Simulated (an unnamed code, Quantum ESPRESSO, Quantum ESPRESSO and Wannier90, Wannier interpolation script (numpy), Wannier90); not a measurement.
# 2H TaSSe monolayer: intrinsic spin Hall effect

Wanted: a Wannier model of 2H TaSSe monolayer with spin–orbit coupling and its spin Hall conductivity.

Method: PBE, plane waves, spinors with spin–orbit coupling; Wannier interpolation, in Quantum ESPRESSO and Wannier90.

## 1. The starting structure

The cell holds 3 atoms: 1 Ta, 1 S and 1 Se. Cell: a = 3.599 Å, b = 3.599 Å, c = 16.660 Å, α = 90.0°, β = 90.0°, γ = 120.0°. own sheet built from covalent radii, 13 A of vacuum; start for a relaxation. Vacuum lies along c.

 

## 2. Coarse relaxation

The built sheet is only a guess, so atoms and in-plane cell are relaxed first, cheaply: no spin–orbit coupling and a coarse mesh. The height of the cell is held.

File input.yaml:

```yaml
crystal:
  lattice:
    - [3.59905, 0.0, 0.0]
    - [-1.799525, 3.116869, 0.0]
    - [0.0, 0.0, 16.66]
  atoms:
    - { symbol: Ta, position: [0.0, 0.0, 0.50445554] }
    - { symbol: S, position: [0.33333333, 0.66666667, 0.60746809] }
    - { symbol: Se, position: [0.33333333, 0.66666667, 0.38807637] }
kpoints:
  mp_grid: { grid: [6, 6, 1] }
scf:
  occupations: { method: fermi_dirac, width: 0.05 }
  max_iter: 100
  lower_state_search: "off"
hamiltonian:
  xc: pbe
  pseudopotentials: { kind: paw, paw: { folder: soft_1 } }
relax:
  adjacent_minimum: "off"
  f_tol: 0.05
  max_steps: 40
  cell: { fix: [c, alpha, beta] }
```

On the command line:

```console
> dft run input.yaml --threads 4 --pin off --max-ram 10240MiB --backend cpu --events-out ev --progress --plain --runs-dir out
```

Numbers of over 12 decimals in the logs are rounded to 6 here.

What it wrote:

```text
Engine: dft, aarch64-unknown-linux-gnu
Pseudopotentials: kind: paw
Pseudopotential: Ta, paw, valence charge 13, recommended cutoff 420 eV (normal), soft_1/Ta.paw
Pseudopotential: S, paw, valence charge 6, recommended cutoff 420 eV (normal), soft_1/S.paw
Pseudopotential: Se, paw, valence charge 16, recommended cutoff 420 eV (normal), soft_1/Se.paw
Functional definition: PBE
[...]
F+E_penalty+E_count = -16307.21082197 eV   max|allowed force component| = 3.896e-3 eV/Å   (the final SCF, on the basis selected at the relaxed cell)
  cell:  # Å, volume = 167.3930 Å³
    - [3.406166, 0, 0]
    - [-1.703083, 2.949826, 0]
    - [0, 0, 16.66]
  atoms:
    - { symbol: Ta, position: [-3.7007434016308443e-17, -2.4671622953265834e-17, 0.504377] }
    - { symbol: S, position: [0.333333, 0.666667, 0.594921] }
    - { symbol: Se, position: [0.333333, 0.666667, 0.400702] }
[key lines of the parts left out:]
SCF converged after 7 iterations
Free energy (F): -16307.210822 eV
Fermi energy:    0.306547 eV
P = ⅓ Tr σ = -0.0209 GPa (-0.209 kbar)
```

The job ended after 4.4 s (4 threads of Arm Neoverse V2, shared host; peak memory 0.45 GiB).

Relaxation path:

```csv
step,energy less that of the first step (eV),largest force component (eV/Å),pressure (GPa),volume (Å³)
1,0.0000,3.0216,-7.03,186.89
2,-0.9380,0.8360,-3.33,181.95
3,-1.1114,0.7238,1.53,164.44
4,-1.1386,0.1399,-0.26,167.56
5,-1.1396,0.0033,-0.02,167.39
6*,-1.1388,0.0039,-0.02,167.39
```

Relaxation steps marked * repeat the geometry before them on a plane-wave basis chosen anew for their cell, so energy and pressure can jump there.

Forces are held to the 6 operations that the run works with; a distortion that breaks them can't arise in this run.

```csv
cell as run,before,after,change
a (Å),3.599,3.406,-5.4 %
b (Å),3.599,3.406,-5.4 %
```

The atoms that moved most (Å, along periodic axes as changes of fractional coordinates times the final cell, across vacuum about the mean position):

```csv
atom,dx,dy,dz,length
Se3,0.000,0.000,0.210,0.210
S2,0.000,0.000,-0.209,0.209
```

Final coordinates:

```cif
data_structure
_symmetry_space_group_name_H-M 'P 1'
_symmetry_Int_Tables_number 1
_cell_length_a 3.4062
_cell_length_b 3.4062
_cell_length_c 16.6600
_cell_angle_alpha 90.000
_cell_angle_beta 90.000
_cell_angle_gamma 120.000
_cell_volume 167.39
loop_
_atom_site_label
_atom_site_type_symbol
_atom_site_fract_x
_atom_site_fract_y
_atom_site_fract_z
_atom_site_occupancy
Ta1 Ta 0.00000 0.00000 0.50438 1
S2 S 0.33333 0.66667 0.59492 1
Se3 Se 0.33333 0.66667 0.40070 1
```

## 3. Relaxation

A finer mesh and a tighter force limit finish the relaxation; a new start also renews the basis for the changed cell.

input.yaml, the sections that differ from step 2:

```yaml
crystal:
  lattice:
    - [3.4061659196, 0.0, 0.0]
    - [-1.7030829598, 2.9498262159, 0.0]
    - [0.0, 0.0, 16.66]
  atoms:
    - { symbol: Ta, position: [0.0, 0.0, 0.5043773472] }
    - { symbol: S, position: [0.3333333333, 0.6666666667, 0.5949205087] }
    - { symbol: Se, position: [0.3333333333, 0.6666666667, 0.4007021441] }
kpoints:
  mp_grid: { grid: [8, 8, 1] }
relax:
  adjacent_minimum: "off"
  f_tol: 0.01
  max_steps: 60
  cell: { fix: [c, alpha, beta] }
# scf, hamiltonian: as in step 2
```

What it wrote:

```text
[...]
Crystal: 3 atoms, lattice volume = 167.393 Å³
Basis set: ecut = 420 eV, 3271 PW (Γ), exchange–correlation on 48×48×240 points (8 copies of the dense FFT grid, shifted against one another)
Bands: 22, of which v1, the nominal top of the filled ones, is band 18 counted from 1 (17 counted from 0)
Symmetry: 6 space group operations
[...]
k-points: 10 of 64 (time reversal used)
[...]
P = ⅓ Tr σ = 0.0007 GPa (0.007 kbar)
--- Relaxed structure (3 steps of the walk, 2 accepted, 1 SCFs on fresh bases) ---
[...]
cell:  # Å, volume = 167.4896 Å³
    - [3.407148, 0.0, 0.0]
    - [-1.703574, 2.950677, 0.0]
    - [0.0, 0.0, 16.66]
  atoms:
    - { symbol: Ta, position: [0.0, -3.700743415524894e-17, 0.504364] }
    - { symbol: S, position: [0.333333, 0.666667, 0.594859] }
    - { symbol: Se, position: [0.333333, 0.666667, 0.400778] }
[key lines of the parts left out:]
SCF converged after 5 iterations
Free energy (F): -16307.205034 eV
Fermi energy:    0.280376 eV
```

Elapsed: 3.1 s, on 4 threads; peak memory 0.43 GiB; 11 s of CPU time.

Little changed from the start: no atom moved by 0.005 Å and no cell edge by 0.1 %.

The relaxations use PAW potentials, the runs below norm-conserving ones.

## 4. The state with spin–orbit coupling

Without spin–orbit coupling the spin Hall conductivity of a non-magnetic crystal vanishes, so the run uses two-component states. It also sets the energy scale for the windows of the Wannier step.

File scf.in:

```
&control
  calculation = 'scf', prefix = 'w', outdir = './tmp', pseudo_dir = './pseudo'
/
&system
  ibrav = 0, nat = 3, ntyp = 3
  ecutwfc = 73
  occupations = 'smearing', smearing = 'fd', degauss = 0.003675
  nbnd = 49
  noncolin = .true., lspinorb = .true.
/
&electrons
  conv_thr = 1e-09, mixing_beta = 0.4, mixing_mode = 'plain', electron_maxstep = 100
/
CELL_PARAMETERS angstrom
 3.40714844 0.00000000 0.00000000
 -1.70357422 2.95067710 0.00000000
 0.00000000 0.00000000 16.66000000
ATOMIC_SPECIES
 Ta 1.0 Ta.upf
 S 1.0 S.upf
 Se 1.0 Se.upf
ATOMIC_POSITIONS crystal
 Ta 0.00000000 -0.00000000 0.50436371
 S 0.33333333 0.66666667 0.59485867
 Se 0.33333333 0.66666667 0.40077762
K_POINTS automatic
 7 7 1 0 0 0
```

On the command line:

```console
> OMP_NUM_THREADS=1 mpirun -n 4 pw.x -nk 4 -in scf.in > scf.out
```

What it wrote:

```text
[excerpt: banner, timings and solver notes left out]
Program PWSCF v.7.5 starts
     bravais-lattice index     =            0
     lattice parameter (alat)  =       6.4386  a.u.
     unit-cell volume          =    1130.2756 (a.u.)^3
     number of atoms/cell      =            3
     number of atomic types    =            3
     number of electrons       =        35.00
     number of Kohn-Sham states=           49
     kinetic-energy cutoff     =      73.0000  Ry
     charge density cutoff     =     292.0000  Ry
     scf convergence threshold =      1.0E-09
     mixing beta               =       0.4000
     number of iterations used =            8  plain     mixing
     Exchange-correlation= PBE
                           (   1   4   3   4   0   0   0)
     Non magnetic calculation with spin-orbit
     celldm(1)=   6.438577  celldm(2)=   0.000000  celldm(3)=   0.000000
     celldm(4)=   0.000000  celldm(5)=   0.000000  celldm(6)=   0.000000
     crystal axes: (cart. coord. in units of alat)
               a(1) = (   1.000000   0.000000   0.000000 )
               a(2) = (  -0.500000   0.866025   0.000000 )
               a(3) = (   0.000000   0.000000   4.889719 )
     reciprocal axes: (cart. coord. in units 2 pi/alat)
               b(1) = (  1.000000  0.577350 -0.000000 )
               b(2) = (  0.000000  1.154701  0.000000 )
               b(3) = (  0.000000 -0.000000  0.204511 )
     PseudoPot. # 1 for Ta read from file:
     ./pseudo/Ta.upf
     Pseudo is Norm-conserving + core correction, Zval = 13.0
     Generated using ONCVPSP code by D. R. Hamann
     PseudoPot. # 2 for S  read from file:
     ./pseudo/S.upf
     Pseudo is Norm-conserving + core correction, Zval =  6.0
     Generated using ONCVPSP code by D. R. Hamann
     PseudoPot. # 3 for Se read from file:
     ./pseudo/Se.upf
     Pseudo is Norm-conserving + core correction, Zval = 16.0
     Generated using ONCVPSP code by D. R. Hamann
     atomic species   valence    mass     pseudopotential
     Ta               13.00     1.00000     Ta( 1.00)
     S                 6.00     1.00000     S ( 1.00)
     Se               16.00     1.00000     Se( 1.00)
      6 Sym. Ops. (no inversion) found
   Cartesian axes
     site n.     atom                  positions (alat units)
         1        Ta     tau(   1) = (   0.0000000   0.0000000   2.4661970  )
[... cut ...]
   -46.3397 -46.3393 -46.3217 -46.3215 -40.4145 -40.4102 -31.8007 -31.7854
   -31.6848 -31.6841 -12.3134 -12.2378 -11.7722 -11.7630  -4.6122  -4.5873
    -3.6198  -3.5826  -3.4719  -3.4398  -2.5517  -2.4275  -1.7098  -1.5012
    -0.9605  -0.8863   0.2053   0.4355   3.1206   3.2825   3.7713   3.8524
     4.2711   4.4119   5.3506   5.4463   6.9659   7.0088   7.6067   7.6308
     7.9901
          k = 0.1429 0.5774 0.0000 ( 11922 PWs)   bands (ev):
   -67.5121 -67.5121 -47.2566 -47.2564 -47.2190 -47.2189 -46.3702 -46.3700
   -46.3398 -46.3394 -46.3215 -46.3214 -40.4225 -40.4172 -31.8345 -31.8139
   -31.6894 -31.6867 -12.0050 -11.9043 -11.6423 -11.6358  -5.0231  -4.9511
    -4.1051  -4.0778  -3.3054  -3.2221  -2.5766  -2.4554  -1.8396  -1.6165
    -1.1556  -1.1326   0.3922   0.6617   3.2947   3.4875   3.9936   4.4030
     4.8252   4.8867   5.0297   5.0993   5.9905   6.0560   8.3745   8.3996
     8.8382
          k = 0.2857 0.4949 0.0000 ( 11883 PWs)   bands (ev):
   -67.5117 -67.5117 -47.2562 -47.2560 -47.2189 -47.2188 -46.3698 -46.3695
   -46.3399 -46.3392 -46.3214 -46.3213 -40.4254 -40.4177 -31.8316 -31.7951
   -31.7136 -31.7031 -11.9601 -11.8141 -11.6025 -11.5911  -4.5179  -4.4281
    -4.2474  -4.2231  -3.2467  -3.2365  -2.9312  -2.8056  -2.4639  -2.3055
    -1.2365  -1.2075   0.6449   0.9465   2.8795   2.9558   4.1499   4.3794
     4.4951   4.7577   5.6224   5.8028   6.8229   6.8858   7.5551   7.8928
     9.0834
     the Fermi energy is     0.4384 ev
!    total energy              =    -395.17337149 Ry
     estimated scf accuracy    <          7.2E-10 Ry
     smearing contrib. (-TS)   =      -0.00146234 Ry
     internal energy E=F+TS    =    -395.17190915 Ry
     The total energy is F=E-TS. E is the sum of the following terms:
     one-electron contribution =   -1350.75865224 Ry
     hartree contribution      =     672.91023415 Ry
     xc contribution           =     -84.43784888 Ry
     ewald contribution        =     367.11435782 Ry
     convergence has been achieved in  11 iterations
     XML data file, charge density, pseudopotentials, collected wavefunctions
     Called by init_run:
     Called by electrons:
     Called by c_bands:
     Called by *egterg:
     Called by h_psi:
     General routines
     Parallel routines
=------------------------------------------------------------------------------=
   JOB DONE.
=------------------------------------------------------------------------------=
=------------------------------------------------------------------------------=
   JOB DONE.
=------------------------------------------------------------------------------=
```

This step gave:

| Item | Value |
| --- | --- |
| Fermi energy | 0.4384 eV |

The run, held to time reversal, converged; its Fermi energy lies at 0.44 eV on this program's zero.

## 5. Reference path

A path that lies mostly off the mesh serves as the test of the interpolation.

File bands.in:

```
&control
  calculation = 'bands', prefix = 'w', outdir = './tmp', pseudo_dir = './pseudo', verbosity = 'low'
/
&system
  ibrav = 0, nat = 3, ntyp = 3
  ecutwfc = 73
  occupations = 'smearing', smearing = 'fd', degauss = 0.003675
  nbnd = 49
  noncolin = .true., lspinorb = .true.
/
&electrons
  conv_thr = 1e-09, mixing_beta = 0.4, mixing_mode = 'plain', electron_maxstep = 100, diago_full_acc = .true.
/
CELL_PARAMETERS angstrom
 3.40714844 0.00000000 0.00000000
 -1.70357422 2.95067710 0.00000000
 0.00000000 0.00000000 16.66000000
ATOMIC_SPECIES
 Ta 1.0 Ta.upf
 S 1.0 S.upf
 Se 1.0 Se.upf
ATOMIC_POSITIONS crystal
 Ta 0.00000000 -0.00000000 0.50436371
 S 0.33333333 0.66666667 0.59485867
 Se 0.33333333 0.66666667 0.40077762
K_POINTS crystal_b
4
 0.00000000 0.00000000 0.00000000 10
 0.50000000 -0.00000000 0.00000000 10
 0.33333333 0.33333333 0.00000000 10
 0.00000000 0.00000000 0.00000000 10
```

On the command line:

```console
> OMP_NUM_THREADS=1 mpirun -n 4 pw.x -nk 4 -in bands.in > bands.out
```

What it wrote:

```text
[excerpt: banner, timings and solver notes left out]
[banner, memory and clock lines left out]
     bravais-lattice index     =            0
     lattice parameter (alat)  =       6.4386  a.u.
     unit-cell volume          =    1130.2756 (a.u.)^3
     number of atoms/cell      =            3
     number of atomic types    =            3
     number of electrons       =        35.00
     number of Kohn-Sham states=           49
     kinetic-energy cutoff     =      73.0000  Ry
     charge density cutoff     =     292.0000  Ry
     Exchange-correlation= PBE
[...]
-67.5222 -67.5222 -47.2575 -47.2575 -47.2193 -47.2193 -46.3717 -46.3717
   -46.3393 -46.3393 -46.3223 -46.3223 -40.3737 -40.3737 -31.6928 -31.6928
   -31.5996 -31.5996 -13.6266 -13.6266 -12.2716 -12.2716  -5.0809  -5.0809
    -2.1069  -2.1069  -2.0194  -2.0194  -1.2553  -1.2553  -0.5945  -0.5945
    -0.4046  -0.4046   1.3584   1.3584   3.4758   3.4758   3.5725   3.5725
     3.7764   3.7764   3.8535   3.8535   4.6476   4.6476   5.7317   5.7317
     5.8956
     XML data file, pseudopotentials, collected wavefunctions
```

## 6. States on the Wannier mesh

This interface needs every point of a uniform mesh, without symmetry, and many empty states for the outer window.

File nscf.in:

```
&control
  calculation = 'nscf', prefix = 'w', outdir = './tmp', pseudo_dir = './pseudo', verbosity = 'low'
/
&system
  ibrav = 0, nat = 3, ntyp = 3
  ecutwfc = 73
  occupations = 'smearing', smearing = 'fd', degauss = 0.003675
  nbnd = 112
  noncolin = .true., lspinorb = .true.
  nosym = .true., noinv = .true.
/
&electrons
  conv_thr = 1e-09, mixing_beta = 0.4, mixing_mode = 'plain', electron_maxstep = 100, diago_full_acc = .true.
/
CELL_PARAMETERS angstrom
 3.40714844 0.00000000 0.00000000
 -1.70357422 2.95067710 0.00000000
 0.00000000 0.00000000 16.66000000
ATOMIC_SPECIES
 Ta 1.0 Ta.upf
 S 1.0 S.upf
 Se 1.0 Se.upf
ATOMIC_POSITIONS crystal
 Ta 0.00000000 -0.00000000 0.50436371
 S 0.33333333 0.66666667 0.59485867
 Se 0.33333333 0.66666667 0.40077762
K_POINTS crystal
25
 0.0000000000 0.0000000000 0.0000000000 0.04000000
 0.0000000000 0.2000000000 0.0000000000 0.04000000
 0.0000000000 0.4000000000 0.0000000000 0.04000000
 ... (the rest of the uniform mesh)
```

On the command line:

```console
> OMP_NUM_THREADS=1 mpirun -n 4 pw.x -nk 4 -in nscf.in > nscf.out
```

What it wrote:

```text
[excerpt: banner, timings and solver notes left out]
[banner, memory and clock lines left out]
     bravais-lattice index     =            0
     lattice parameter (alat)  =       6.4386  a.u.
     unit-cell volume          =    1130.2756 (a.u.)^3
     number of atoms/cell      =            3
     number of atomic types    =            3
     number of electrons       =        35.00
     number of Kohn-Sham states=          112
     kinetic-energy cutoff     =      73.0000  Ry
     charge density cutoff     =     292.0000  Ry
[...]
14.4468  14.4615  14.8152  14.8220  14.9017  14.9166  15.4242  15.4314
    15.7677  15.7977  15.8572  15.8580  16.3912  16.4089  16.7590  16.7895
    17.7448  17.7555  17.9197  17.9971  18.3647  18.3691  18.9364  18.9615
    19.1852  19.2208  19.9637  20.0002  20.1302  20.1318  20.3216  20.4076
    21.0854  21.1352  21.3077  21.3517  21.7121  21.7901  22.3360  22.3468
     the Fermi energy is     0.5265 ev
     (compare with:     0.4384 eV, computed in scf)
     XML data file, pseudopotentials, collected wavefunctions
```

## 7. Overlaps, projections and spin matrices

Overlaps between neighbouring points give spreads and the position operator; the spin matrices serve the spin current.

File pw2wan.in:

```
&inputpp
  outdir = './tmp', prefix = 'w', seedname = 'w'
  write_mmn = .true., write_amn = .true., write_spn = .true., spn_formatted = .true.
/
```

On the command line:

```console
> OMP_NUM_THREADS=1 mpirun -n 4 pw2wannier90.x -in pw2wan.in > pw2wannier90.out
```

What it wrote:

```text
[excerpt: banner, timings and solver notes left out]
[banner, memory and clock lines left out]
     Reading nscf_save data
     ./tmp/w.save/
     IMPORTANT: XC functional enforced from input :
     Exchange-correlation= PBE
                           (   1   4   3   4   0   0   0)
     Any further DFT definition will be discarded
     Please, verify this is what you really want
     Reading collected, re-writing distributed wavefunctions
      Spin CASE ( non-collinear )
  Wannier mode is: standalone
  -----------------
  *** Reading nnkp
  -----------------
[...]
0.000000    0.000000    2.466179  2  1  1    1.000000
[... cut ...]
  *** Compute  A projections
  Number of local k points =       25
  AMN calculated
  ---------------
  *** Compute  M
  ---------------
  Number of local k points =       25
  MMN calculated
  ------------------
  *** Compute  Spin
  ------------------
  Number of local k points =       25
  SPIN calculated
  *** Orbital terms are not computed
  *** SHC terms are not computed
  ----------------
  *** Write bands
  ----------------
  *** Plot info is not printed
  *** Parity info is not printed
  ------------
  *** Stop pp
  ------------
     Internal routines:
     Internal routines:
```

(Continued in part 2 of 2.)

[Logs and program files are shortened in this print: banners, set-up blocks, solver, clock and traceback lines can be left out without a mark of their own.]

[Logs are printed without paths, hosts, clocks, repeated set-up lines and the standing remarks that a program may print on its own settings, such as how far it seeks lower states.]

[Hosts, paths, dates, database ids (printed as entryN), source tags and the programs' standing remarks are cut or masked in the printed files.]

[Where a cell is said to come from a database of computed structures, the database is the Materials Project.]

[Lattice constants of own cells that a recipe calls measured were typed without a cited source.]
